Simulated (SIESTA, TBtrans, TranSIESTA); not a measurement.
**Green-function transport: biphenyldithiolate between adatoms on two Al(111) faces, 3 x 3 cell, first of a series**

Aim: the trend of the conductance over a series that starts from biphenyldithiolate between adatoms on two Al(111) faces, 3 x 3 cell. The current runs along the third cell vector; the first and last atoms are layers of the leads.

Main program and level: SIESTA 5.4.2 and TBtrans 5.4.2; PBE, numerical atomic orbitals (SZP), PseudoDojo norm-conserving files converted to PSML; Green functions with half-infinite leads, in the first sound run; inputs show where later runs differ.

Report form: the programs' logs are mostly left out.

## Step 1: Set-up

The cell holds 96 atoms: 74 Al, 2 S, 12 C and 8 H. Its edges and angles: a = 8.570 Å, b = 8.570 Å, c = 33.960 Å, α = 90.0°, β = 90.0°, γ = 60.0°. Regions: left electrode layer, 27 atoms (27 Al); scattering region, 42 atoms (20 Al, 2 S, 12 C and 8 H); right electrode layer, 27 atoms (27 Al). The structure's axis is c.

## Step 2: One principal layer of the lead

The half-infinite leads enter through self-energies, which come from the Hamiltonian of one bulk principal layer. This run also gives the lead's Fermi level, to which the junction is matched.

Contents of ELEC.fdf:

```
SystemLabel ELEC
NumberOfAtoms 27
NumberOfSpecies 4
%block ChemicalSpeciesLabel
  1 13 Al
  2 16 S
  3 6 C
  4 1 H
%endblock ChemicalSpeciesLabel
LatticeConstant 1.0 Ang
%block LatticeVectors
  8.570134 0.000000 0.000000
  4.285067 7.421954 0.000000
  0.000000 0.000000 6.997485
%endblock LatticeVectors
AtomicCoordinatesFormat Ang
%block AtomicCoordinatesAndAtomicSpecies
  0.000000 0.000000 1.166248 1
  1.428356 2.473985 1.166248 1
  2.856711 4.947969 1.166248 1
  2.856711 0.000000 1.166248 1
  4.285067 2.473985 1.166248 1
  5.713423 4.947969 1.166248 1
  5.713423 0.000000 1.166248 1
  7.141778 2.473985 1.166248 1
  8.570134 4.947969 1.166248 1
  1.428356 0.824662 3.498743 1
  2.856711 3.298646 3.498743 1
  4.285067 5.772631 3.498743 1
  4.285067 0.824662 3.498743 1
  5.713423 3.298646 3.498743 1
  7.141778 5.772631 3.498743 1
  7.141778 0.824662 3.498743 1
  8.570134 3.298646 3.498743 1
  9.998490 5.772631 3.498743 1
  2.856711 1.649323 5.831238 1
  4.285067 4.123308 5.831238 1
  5.713423 6.597292 5.831238 1
  5.713423 1.649323 5.831238 1
  7.141778 4.123308 5.831238 1
  8.570134 6.597292 5.831238 1
  8.570134 1.649323 5.831238 1
  9.998490 4.123308 5.831238 1
  11.426846 6.597292 5.831238 1
%endblock AtomicCoordinatesAndAtomicSpecies
XC.Functional GGA
XC.Authors PBE
PAO.BasisSize SZP
PAO.EnergyShift 0.01 Ry
PAO.SplitNorm 0.15
Mesh.Cutoff 250 Ry
ElectronicTemperature 300 K
Spin non-polarized
MaxSCFIterations 200
SCF.MustConverge true
SCF.DM.Tolerance 0.0001
SCF.H.Tolerance 0.001 eV
SCF.Mixer.Method Pulay
SCF.Mixer.Weight 0.05
SCF.Mixer.History 10
WriteMullikenPop 1
%block kgrid.MonkhorstPack
  4 0 0 0.0
  0 4 0 0.0
  0 0 14 0.0
%endblock kgrid.MonkhorstPack
Diag.ParallelOverK true
TS.HS.Save true
TS.DE.Save true
```

The run is started by

```bash
OMP_NUM_THREADS=1 mpirun -n 4 siesta ELEC.fdf > s0.lead.out
```

The job ended after 30 s (4 MPI ranks of Arm Neoverse V2, shared host; peak memory 1.2 GiB).

Numbers from this step:

```
free energy                                    : -1693.4328 eV
Fermi energy                                   : -4.669 eV
orbitals                                       : 243
largest coupling past the next principal layer : 1.08e-7 eV
```

SIESTA lists orbital radii in bohr. The longest on the lead's atoms, 7.97 bohr, is 4.22 Å, so two such orbitals overlap up to 8.43 Å; the nearest atoms of layers two apart are 9.47 Å apart. The projectors of the pseudopotentials let the Hamiltonian reach a little farther than the overlap.

The open system couples each principal layer to its neighbours alone. The stored Hamiltonian's elements past the next layer are 1.1e-7 eV at most, small enough to leave out.

## Step 3: Self-consistent junction, 0 V, case twist 0°

This step: PBE, numerical atomic orbitals (SZP), PseudoDojo norm-conserving files converted to PSML; periodic run of the junction (SIESTA 5.4.2).

The junction runs as a periodic cell, and its Hamiltonian is saved for the transmission.

Contents of DEV.fdf:

```
SystemLabel DEV
NumberOfAtoms 96
NumberOfSpecies 4
%block ChemicalSpeciesLabel
  1 13 Al
  2 16 S
  3 6 C
  4 1 H
%endblock ChemicalSpeciesLabel
LatticeConstant 1.0 Ang
%block LatticeVectors
  8.570134 0.000000 0.000000
  4.285067 7.421954 0.000000
  0.000000 0.000000 33.960291
%endblock LatticeVectors
AtomicCoordinatesFormat Ang
%block AtomicCoordinatesAndAtomicSpecies
  0.000000 0.000000 1.166248 1
  1.428356 2.473985 1.166248 1
  2.856711 4.947969 1.166248 1
  2.856711 0.000000 1.166248 1
  4.285067 2.473985 1.166248 1
  5.713423 4.947969 1.166248 1
  5.713423 0.000000 1.166248 1
  7.141778 2.473985 1.166248 1
  8.570134 4.947969 1.166248 1
  1.428356 0.824662 3.498743 1
  2.856711 3.298646 3.498743 1
  4.285067 5.772631 3.498743 1
  4.285067 0.824662 3.498743 1
  5.713423 3.298646 3.498743 1
  7.141778 5.772631 3.498743 1
  7.141778 0.824662 3.498743 1
  8.570134 3.298646 3.498743 1
  9.998490 5.772631 3.498743 1
  2.856711 1.649323 5.831238 1
  4.285067 4.123308 5.831238 1
  5.713423 6.597292 5.831238 1
  5.713423 1.649323 5.831238 1
  7.141778 4.123308 5.831238 1
  8.570134 6.597292 5.831238 1
  8.570134 1.649323 5.831238 1
  9.998490 4.123308 5.831238 1
  11.426846 6.597292 5.831238 1
  4.285067 2.473985 7.930483 1
  2.578010 2.666159 9.304854 2
  2.595926 2.661683 11.083036 3
[... 60 atom lines left out ...]
  5.713423 1.649323 32.794043 1
  7.141778 4.123308 32.794043 1
  8.570134 6.597292 32.794043 1
  8.570134 1.649323 32.794043 1
  9.998490 4.123308 32.794043 1
  11.426846 6.597292 32.794043 1
%endblock AtomicCoordinatesAndAtomicSpecies
XC.Functional GGA
XC.Authors PBE
PAO.BasisSize SZP
PAO.EnergyShift 0.01 Ry
PAO.SplitNorm 0.15
Mesh.Cutoff 250 Ry
ElectronicTemperature 300 K
Spin non-polarized
MaxSCFIterations 200
SCF.MustConverge true
SCF.DM.Tolerance 0.0001
SCF.H.Tolerance 0.001 eV
SCF.Mixer.Method Pulay
SCF.Mixer.Weight 0.05
SCF.Mixer.History 10
WriteMullikenPop 1
%block kgrid.MonkhorstPack
  4 0 0 0.0
  0 4 0 0.0
  0 0 2 0.0
%endblock kgrid.MonkhorstPack
%block TS.Elecs
  Left
  Right
%endblock TS.Elecs
%block TS.Elec.Left
  HS ELEC.TSHS
  chemical-potential Left
  semi-inf-direction -A3
  electrode-position 1
  bulk false
  Eta 0.0001 eV
  Out-of-core true
  tbt.Out-of-core false
%endblock TS.Elec.Left
%block TS.Elec.Right
  HS ELEC.TSHS
  chemical-potential Right
  semi-inf-direction +A3
  electrode-position end -1
  bulk false
  Eta 0.0001 eV
  Out-of-core true
  tbt.Out-of-core false
%endblock TS.Elec.Right
%block TS.ChemPots
  Left
  Right
%endblock TS.ChemPots
%block TS.ChemPot.Left
  mu V/2
  contour.eq
    begin
      C-Left
      T-Left
    end
%endblock TS.ChemPot.Left
%block TS.Contour.C-Left
  part circle
  from -40.0 eV + V/2 to -10 kT + V/2
  points 25
  method g-legendre
%endblock TS.Contour.C-Left
%block TS.Contour.T-Left
  part tail
  from prev to inf
  points 10
  method g-fermi
%endblock TS.Contour.T-Left
%block TS.ChemPot.Right
  mu -V/2
  contour.eq
    begin
      C-Right
      T-Right
    end
%endblock TS.ChemPot.Right
%block TS.Contour.C-Right
  part circle
  from -40.0 eV - V/2 to -10 kT - V/2
  points 25
  method g-legendre
%endblock TS.Contour.C-Right
%block TS.Contour.T-Right
  part tail
  from prev to inf
  points 10
  method g-fermi
%endblock TS.Contour.T-Right
TS.Elecs.Neglect.Principal true
TS.Contours.Eq.Pole 2.5 eV
%block TS.Contours.nEq
  neq
%endblock TS.Contours.nEq
%block TS.Contour.nEq.neq
  part line
  from -|V|/2 - 5 kT to |V|/2 + 5 kT
  delta 0.02 eV
  method mid-rule
%endblock TS.Contour.nEq.neq
SaveElectrostaticPotential true
DM.UseSaveDM true
SolutionMethod diagon
TS.HS.Save true
```

The run is started by

```bash
OMP_NUM_THREADS=1 mpirun -n 4 siesta DEV.fdf > s0.scf0.out
```

It took 7.4 min on 4 MPI ranks; peak memory 2 GiB.

Numbers from this step:

```
free energy  : -7306.4138 eV
Fermi energy : -4.631 eV
orbitals     : 824
```

This run is periodic; the leads' self-energies come in only at the next step. The largest force on an atom between the electrode layers is 2.4 eV/Å, so this geometry lies well off its minimum at this level.

## Step 4: T(E) at 0 V, case twist 0°

This step: PBE, numerical atomic orbitals (SZP), PseudoDojo norm-conserving files converted to PSML; Hamiltonian of the periodic cell between leads' self-energies (TBtrans 5.4.2).

T(E) comes from the Green function of the saved Hamiltonian with both leads attached, energy by energy.

Contents of TBT.fdf:

```
TS.Voltage 0 eV
TBT.HS DEV.TSHS
%block TBT.k
  4 0 0 0.0
  0 4 0 0.0
  0 0 1 0.0
%endblock TBT.k
%block TBT.Contour.line
  from -1.02 eV to 1.02 eV
  delta 0.04 eV
  method mid-rule
%endblock TBT.Contour.line
TBT.T.Bulk true
TBT.DOS.Gf true
TBT.T.Eig 3
TBT.Elecs.Eta 0.0001 eV
%include DEV.fdf
```

The run is started by

```bash
OMP_NUM_THREADS=1 mpirun -n 4 tbtrans TBT.fdf > s0.tbt0.out
```

The job ended after 3.4 min (4 MPI ranks; peak memory 0.4 GiB).

This step gave:

| Quantity | Value |
| --- | --- |
| transmission at the Fermi level | 0.01006 |
| open channels of the lead | 12.06 |
| conductance | 0.01126 G₀ |

One spin. Table of transmission by energy, zero at the Fermi level:

```tsv
energy (eV)	transmission
-1.000	0.0625
-0.920	0.0484
-0.800	0.0377
-0.720	0.0324
-0.600	0.0231
-0.520	0.0187
-0.440	0.0206
-0.320	0.0116
-0.240	0.0115
-0.160	0.0120
-0.080	0.0189
-0.040	0.0118
0.000	0.0101
0.040	0.0103
0.160	0.0123
0.240	0.0138
0.320	0.0167
0.440	0.0134
0.520	0.0145
0.600	0.0181
0.720	0.0239
0.800	0.0285
0.920	0.0372
1.000	0.0484
```

At the mean Fermi level; k in fractions of b1, b2. Transmission by k:

```tsv
k1	k2	weight	t
-0.25	5.68e-18	0.125	0.009611
0	0	0.0625	0.01823
0.5	-1.14e-17	0.0625	0.003041
-0.25	0.25	0.125	0.01682
0	0.25	0.125	0.008138
0.25	0.25	0.125	0.00799
0.5	0.25	0.125	0.01282
-0.25	0.5	0.125	0.01338
0	0.5	0.0625	8.58e-4
0.5	0.5	0.0625	0.001375
```

One spin. Open channels of the lead against energy, zero at the Fermi level:

energy (eV), open channels of the lead and a bar from the least value:
```
   -1.000       11.3 ###
   -0.920       11.3 ###
   -0.800       12.1 ########
   -0.720       11.3 ###
   -0.600       12.1 ########
   -0.520       10.9 
   -0.440       10.9 
   -0.320       10.9 
   -0.240       10.9 
   -0.160       12.4 ###########
   -0.040       11.7 #####
    0.000       12.1 ########
    0.040       12.1 ########
    0.160       11.3 ###
    0.240       12.4 ###########
    0.320       12.1 ########
    0.440       12.1 ########
    0.520       12.4 ###########
    0.600       12.4 ###########
    0.720       12.4 ###########
    0.800       13.9 ######################
    0.920       14.7 ###########################
    1.000       15.1 ##############################
```

The eigenchannel transmission by energy, zero at the Fermi level:

```tsv
energy (eV)	channel 1	channel 2
-1.000	0.0624	1.5e-5
-0.920	0.0484	1.7e-5
-0.800	0.0376	2.1e-5
-0.720	0.0324	2.2e-5
-0.600	0.0231	2.0e-5
-0.520	0.0187	2.1e-5
-0.440	0.0206	2.6e-5
-0.320	0.0116	2.0e-5
-0.240	0.0114	2.2e-5
-0.160	0.0120	2.6e-5
-0.040	0.0117	2.6e-5
0.000	0.0100	2.5e-5
0.040	0.0102	2.7e-5
0.160	0.0123	3.4e-5
0.240	0.0137	4.1e-5
0.320	0.0166	5.0e-5
0.440	0.0134	4.0e-5
0.520	0.0144	4.1e-5
0.600	0.0180	5.1e-5
0.720	0.0239	6.1e-5
0.800	0.0284	6.6e-5
0.920	0.0371	7.0e-5
1.000	0.0483	7.8e-5
```

The conductance is 0.0113 G0. That is a thermal mean; T at the Fermi level itself gives 0.0101 G0, and T(E) is not smooth near it. At the Fermi level one eigenchannel carries it, with T = 0.010 (means over the transverse mesh). By hand: With G0 = 2e²/h = 77.48 µS, G = 0.0113 × 77.48 µS = 0.873 µS, a resistance of 1.15 MΩ a cell.

## Step 5: The junction at zero bias, case twist 30°

This step: PBE, numerical atomic orbitals (SZP), PseudoDojo norm-conserving files converted to PSML; periodic run of the junction (SIESTA 5.4.2).

Changed here: twist 30°.

Changes to DEV.fdf since step 3:

```diff
@@ -13,3 +13,3 @@
   4.285067 7.421954 0.000000
-  0.000000 0.000000 33.960291
+  0.000000 0.000000 33.990294
 %endblock LatticeVectors
@@ -45,11 +45,11 @@
   4.285067 2.473985 7.930483 1
-  2.578010 2.666159 9.304854 2
-  2.595926 2.661683 11.083036 3
+  5.889657 1.925307 9.331953 2
+  5.886634 2.049851 11.105862 3
 [... 60 atom lines left out ...]
-  5.713423 1.649323 32.794043 1
-  7.141778 4.123308 32.794043 1
-  8.570134 6.597292 32.794043 1
-  8.570134 1.649323 32.794043 1
-  9.998490 4.123308 32.794043 1
-  11.426846 6.597292 32.794043 1
+  5.713423 1.649323 32.824046 1
+  7.141778 4.123308 32.824046 1
+  8.570134 6.597292 32.824046 1
+  8.570134 1.649323 32.824046 1
+  9.998490 4.123308 32.824046 1
+  11.426846 6.597292 32.824046 1
 %endblock AtomicCoordinatesAndAtomicSpecies
```

Atom lines that are left out differ too.

The run is started by

```bash
OMP_NUM_THREADS=1 mpirun -n 4 siesta DEV.fdf > s1.scf0.out
```

It took 7.4 min on 4 MPI ranks; peak memory 2 GiB.

The largest force on an atom between the electrode layers is 2.4 eV/Å, so this geometry lies well off its minimum at this level.

## Step 6: T(E) at 0 V, case twist 30°

This step: PBE, numerical atomic orbitals (SZP), PseudoDojo norm-conserving files converted to PSML; Hamiltonian of the periodic cell between leads' self-energies (TBtrans 5.4.2).

TBT.fdf is that of step 4.

The run is started by

```bash
OMP_NUM_THREADS=1 mpirun -n 4 tbtrans TBT.fdf > s1.tbt0.out
```

Wall time 3.3 min (4 MPI ranks); peak memory 0.4 GiB.

One spin. The transmission by energy, zero at the Fermi level:

energy (eV), transmission and a bar from the least value:
```
   -1.000     0.0392 ##############################
   -0.920     0.0296 #####################
   -0.800     0.0217 ##############
   -0.720     0.0178 ###########
   -0.600     0.0126 ######
   -0.520     0.0107 ####
   -0.440     0.0117 #####
   -0.320     0.0072 #
   -0.240     0.0069 #
   -0.160     0.0071 #
   -0.080     0.0103 ####
   -0.040     0.0066 #
    0.000     0.0058 
    0.040     0.0058 
    0.160     0.0071 #
    0.240     0.0079 ##
    0.320     0.0094 ###
    0.440     0.0078 ##
    0.520     0.0088 ###
    0.600     0.0105 ####
    0.720     0.0135 #######
    0.800     0.0156 #########
    0.920     0.0196 ############
    1.000     0.0246 #################
```

The conductance is 0.00638 G0, 0.57 times that of the case twist 0°. At the Fermi level one eigenchannel carries it, with T = 0.0058 (means over the transverse mesh).

## Step 7: The junction at zero bias, case twist 60°

This step: PBE, numerical atomic orbitals (SZP), PseudoDojo norm-conserving files converted to PSML; periodic run of the junction (SIESTA 5.4.2).

System of this step: biphenyldithiolate between adatoms on two Al(111) faces, 3 x 3 cell. The cell holds 96 atoms: 74 Al, 2 S, 12 C and 8 H. Its edges and angles: a = 8.570 Å, b = 8.570 Å, c = 34.070 Å, α = 90.0°, β = 90.0°, γ = 60.0°. Regions: left electrode layer, 27 atoms (27 Al); scattering region, 42 atoms (20 Al, 2 S, 12 C and 8 H); right electrode layer, 27 atoms (27 Al). The structure's axis is c.

Changed here: twist 60°.

Changes to DEV.fdf since step 5:

```diff
@@ -13,3 +13,3 @@
   4.285067 7.421954 0.000000
-  0.000000 0.000000 33.990294
+  0.000000 0.000000 34.069926
 %endblock LatticeVectors
@@ -45,11 +45,11 @@
   4.285067 2.473985 7.930483 1
-  5.889657 1.925307 9.331953 2
-  5.886634 2.049851 11.105862 3
+  5.643675 1.566298 9.403633 2
+  5.665236 1.800282 11.166317 3
 [... 60 atom lines left out ...]
-  5.713423 1.649323 32.824046 1
-  7.141778 4.123308 32.824046 1
-  8.570134 6.597292 32.824046 1
-  8.570134 1.649323 32.824046 1
-  9.998490 4.123308 32.824046 1
-  11.426846 6.597292 32.824046 1
+  5.713423 1.649323 32.903678 1
+  7.141778 4.123308 32.903678 1
+  8.570134 6.597292 32.903678 1
+  8.570134 1.649323 32.903678 1
+  9.998490 4.123308 32.903678 1
+  11.426846 6.597292 32.903678 1
 %endblock AtomicCoordinatesAndAtomicSpecies
```

Atom lines that are left out differ too.

The run is started by

```bash
OMP_NUM_THREADS=1 mpirun -n 4 siesta DEV.fdf > s2.scf0.out
```

Run time: 7 min. Hardware: 4 MPI ranks; peak memory 2.1 GiB.

The largest force on an atom between the electrode layers is 2.4 eV/Å, so this geometry lies well off its minimum at this level.

## Step 8: T(E) at 0 V, case twist 60°

This step: PBE, numerical atomic orbitals (SZP), PseudoDojo norm-conserving files converted to PSML; Hamiltonian of the periodic cell between leads' self-energies (TBtrans 5.4.2).

TBT.fdf is that of step 6.

The run is started by

```bash
OMP_NUM_THREADS=1 mpirun -n 4 tbtrans TBT.fdf > s2.tbt0.out
```

The job ended after 3.2 min (4 MPI ranks; peak memory 0.4 GiB).

One spin. Transmission against energy, zero at the Fermi level:

energy (eV), transmission and a bar from the least value:
```
   -1.000     0.0108 ##############################
   -0.920     0.0084 ######################
   -0.880     0.0075 ###################
   -0.800     0.0062 ###############
   -0.720     0.0051 ###########
   -0.640     0.0042 ########
   -0.600     0.0036 ######
   -0.520     0.0032 #####
   -0.440     0.0033 #####
   -0.360     0.0023 ##
   -0.320     0.0022 ##
   -0.240     0.0021 #
   -0.160     0.0022 ##
   -0.120     0.0026 ###
   -0.080     0.0032 #####
   -0.040     0.0020 #
    0.000     0.0018 
    0.040     0.0017 
    0.120     0.0019 #
    0.160     0.0021 #
    0.240     0.0024 ##
    0.320     0.0028 ####
    0.360     0.0026 ###
    0.440     0.0023 ##
    0.520     0.0026 ###
    0.600     0.0030 ####
    0.640     0.0032 #####
    0.720     0.0037 #######
    0.800     0.0042 ########
    0.880     0.0046 ##########
    0.920     0.0050 ###########
    1.000     0.0060 ##############
```

The conductance is 0.00193 G0, 0.17 times that of the case twist 0°. That is a thermal mean; T at the Fermi level itself gives 0.00175 G0, and T(E) is not smooth near it. At the Fermi level one eigenchannel carries it, with T = 0.0018 (means over the transverse mesh).

[end of part 1 of 2]

[Logs are printed without paths, hosts, clocks, repeated set-up lines and the standing remarks that a program may print on its own settings, such as how far it seeks lower states.]

[Hosts, paths, dates, database ids (printed as entryN), source tags and the programs' standing remarks are cut or masked in the printed files.]
